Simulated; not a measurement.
# Spherical-atom relations for the screened Tc d-shell interactions in hypothetical cubic CsTcF₃

A Hubbard-type model of a transition-metal compound needs the repulsion and exchange between all five d orbitals. If the shell behaves like that of a free, spherical atom, three numbers supply the whole set. Here this economy is tested for technetium in CsTcF₃, a hypothetical compound in the ideal cubic perovskite structure. The first attempt contains an error in one of the direct elements, which is found and corrected further on.

## From the interaction to three parameters

For real orbitals $\phi_m$ and a screened interaction $W$, the direct and exchange elements are

$$U_{m,m'}=\iint \phi_m^2(\mathbf r_1)\,W(\mathbf r_1,\mathbf r_2)\,\phi_{m'}^2(\mathbf r_2)\,d^3r_1\,d^3r_2,$$

$$J_{m,m'}=\iint \phi_m(\mathbf r_1)\phi_{m'}(\mathbf r_1)\,W(\mathbf r_1,\mathbf r_2)\,\phi_m(\mathbf r_2)\phi_{m'}(\mathbf r_2)\,d^3r_1\,d^3r_2.$$

Two approximations enter. All five orbitals are pure d functions with one common radial part, and $W$ is unchanged when both electrons are rotated together about the nucleus. $W$ may then be expanded in spherical harmonics, as $1/r_{12}$ is in the free atom. Products of two d functions contain only the orders 0, 2 and 4, so three radial integrals $F^0$, $F^2$, $F^4$ remain. Racah's combinations of them are

$$A=F^0-\frac{F^4}{9},\qquad B=\frac{F^2}{49}-\frac{5F^4}{441},\qquad C=\frac{35F^4}{441}.$$

The angular integrals give

$$J_{x^2-y^2,xy}=C,\qquad J_{xy,xz}=3B+C,$$

$$J_{z^2,xy}=J_{z^2,x^2-y^2}=4B+C,\qquad U_{m,m}=A+4B+3C.$$

The last expression is the same for every orbital.

## The computed elements

The inputs come from constrained RPA on a non-magnetic PBE band structure, for a model that keeps only the d orbitals.

| quantity | symbol | value | unit | origin |
| --- | --- | --- | --- | --- |
| exchange element between x²−y² and xy | $J_{x^2-y^2,xy}$ | 0.269 | eV | computed [1] |
| exchange element between z² and xy | $J_{z^2,xy}$ | 0.453 | eV | computed [1] |
| direct element within one t₂g orbital | $U_{xy,xy}$ | 5.198 | eV | computed [1] |
| bare direct element within a t₂g orbital, a measure of its compactness | $V_{xy,xy}$ | 14.12 | eV | computed [1] |
| the same within an e_g orbital | $V_{z^2,z^2}$ | 13.90 | eV | computed [1] |

[1] Computed: unnamed code, constrained RPA on PBE, plane waves, PAW.

Both exchange inputs couple an e$_g$ to a t$_{2g}$ orbital. Cubic symmetry alone ties all exchange elements of this kind to two numbers, so a test of sphericity must use elements within the t$_{2g}$ or within the e$_g$ group.

## Racah parameters and Slater integrals

The first exchange element is $C$ itself, $C=0.269$ eV. The second gives

$$B=\frac{J_{z^2,xy}-J_{x^2-y^2,xy}}{4}=\frac{0.453-0.269}{4}=0.0460\ \text{eV}.$$

The direct element then fixes

$$A=U_{xy,xy}-4B-3C=5.198-4\times0.0460-3\times0.269=4.207\ \text{eV}.$$

Inverting Racah's definitions,

$$F^4=\frac{441\,C}{35}=\frac{441\times0.269}{35}=3.39\ \text{eV},$$

$$F^2=49B+7C=49\times0.0460+7\times0.269=4.14\ \text{eV},$$

$$F^0=A+\frac{F^4}{9}=4.207+\frac{3.39}{9}=4.58\ \text{eV},$$

$$\frac{F^4}{F^2}=\frac{3.39}{4.14}=0.819.$$

The Slater-averaged Hund coupling is

$$J_S=\frac{F^2+F^4}{14}=\frac{4.14+3.39}{14}=0.538\ \text{eV}.$$

## Predictions for the other elements

Exchange between two t$_{2g}$ orbitals, which is Kanamori's $J$, should be

$$J_{xy,xz}=3B+C=3\times0.0460+0.269=0.407\ \text{eV},$$

and between the two e$_g$ orbitals

$$J_{z^2,x^2-y^2}=4B+C=4\times0.0460+0.269=0.453\ \text{eV}.$$

Two electrons in different t$_{2g}$ orbitals repel each other less than two in the same orbital. Taking the exchange element as the measure of this relief gives

$$U'_{xy,xz}=U_{xy,xy}-J_{xy,xz}=5.198-0.407=4.791\ \text{eV}.$$

For an e$_g$ orbital,

$$U_{z^2,z^2}=A+4B+3C=4.207+4\times0.0460+3\times0.269=5.198\ \text{eV}.$$

This returns the t$_{2g}$ input, as it must when all orbitals have the same self-repulsion.

## A rotation exposes the error

That equality must also hold for an orbital turned to new axes. Turning xz by 45° about z gives $(\phi_{xz}+\phi_{yz})/\sqrt2$. Inserting this in the direct integral, where terms odd in either orbital vanish, gives its self-repulsion as

$$\tilde U=\frac{U+U'}{2}+J.$$

With $U'=U-J$ this equals $U+J/2$, about 0.2 eV too high. The energy of two electrons in a spherical shell would depend on the choice of axes, so the value 4.791 eV is wrong.

The fault is the single subtraction of $J$, which had been assumed rather than derived. Requiring $\tilde U=U$ gives

$$U'=U-2J.$$

By cubic symmetry the same values apply to the pair xy, xz, so

$$U'_{xy,xz}=5.198-2\times0.407=4.384\ \text{eV}.$$

No other result used the faulty value.

## Comparison with the full interaction matrix

The references are further elements of the same constrained-RPA calculation. They test the relations between elements, not the overall strength of the interaction.

| quantity | this estimate | held against | unit | estimate less reference |
| --- | --- | --- | --- | --- |
| exchange between t₂g orbitals | 0.407 | 0.414 (a) | eV | −0.0070 (−1.7 %) |
| exchange between e_g orbitals | 0.453 | 0.452 (a) | eV | +0.0010 (+0.2 %) |
| direct element between t₂g orbitals | 4.384 | 4.363 (a) | eV | +0.021 (+0.5 %) |
| direct element within an e_g orbital | 5.198 | 5.020 (a) | eV | +0.18 (+3.5 %) |

(a) Full calculation, as in [1].

The e$_g$ exchange agrees within rounding. The t$_{2g}$ exchange is predicted 0.007 eV too low, a small but real departure. It carries over doubled, as 0.014 eV, into the 0.021 eV excess of $U'_{xy,xz}$; the remaining 0.007 eV is a failure of $U'=U-2J$ itself in the crystal.

The clear failure is the e$_g$ self-repulsion, predicted 0.18 eV too high. The bare elements show where it comes from. The bare Coulomb interaction is perfectly isotropic, yet its e$_g$ element is already 0.22 eV below the t$_{2g}$ one, so the orbitals cannot all be pure d functions with one common radial part. Screening removes nearly the same amount, roughly 8.9 eV, from both elements and so reduces the difference by only 0.04 eV. The likely reason for the unequal orbitals is that the e$_g$ functions point at the fluorine ions, mix more strongly with them and carry larger tails there.

The exchange elements are a weaker test of orbital size. The bare self-repulsions differ by less than 2 %, and each exchange input already contains one e$_g$ orbital, so a change of only about 1 % is to be expected in the e$_g$ exchange.

The ratio $F^4/F^2$ lies above the rough range of 0.6 to 0.7 usual for free-atom d shells. A change of 0.007 eV in either exchange input moves it by only a few per cent, so the departures seen above do not account for the excess. The full calculation shows that screening is the cause: its bare elements correspond to a ratio within the free-atom range, and screening weakens the smoother second-order part of the interaction more than the fourth-order part.

## Use in a model Hamiltonian

The Tc shell thus obeys the spherical relations to within 2 % for the tested exchange elements and the t$_{2g}$ inter-orbital repulsion, but not for the equality of e$_g$ and t$_{2g}$ self-repulsion. For a d-only Hubbard model, $F^0$, $F^2$ and $F^4$ are an adequate input when errors of up to about 0.2 eV for each pair of electrons involving an e$_g$ orbital are acceptable. These errors add up over the pairs, so if competing states lie close in energy and fill the e$_g$ orbitals differently, the full matrix should be used.

The convention for $J$ needs equal care. Entering Kanamori's $J$ where a program expects $J_S$ makes an error of 0.131 eV, far larger than the exchange errors found here. A program that builds $F^2$ and $F^4$ from $J_S$ with a free-atom ratio would also make $C$ too small, by roughly a tenth to a sixth over the range of ratios given above. All these values belong to this set of d orbitals, tails included, and should not be transferred to a model that treats the fluorine orbitals explicitly.

Wall times in the study that this comes from, which may hold more runs than are used here (PBE, CsTcF3, 5 atoms, k-mesh 6×6×6, cutoff 500 eV), all on 4 threads of Arm Neoverse V1, shared host:

| run | screening k-mesh | wall time |
| --- | --- | --- |
| cell relaxation | – | 4.8 s |
| SCF and constrained RPA | 4×4×4 | 97 s |
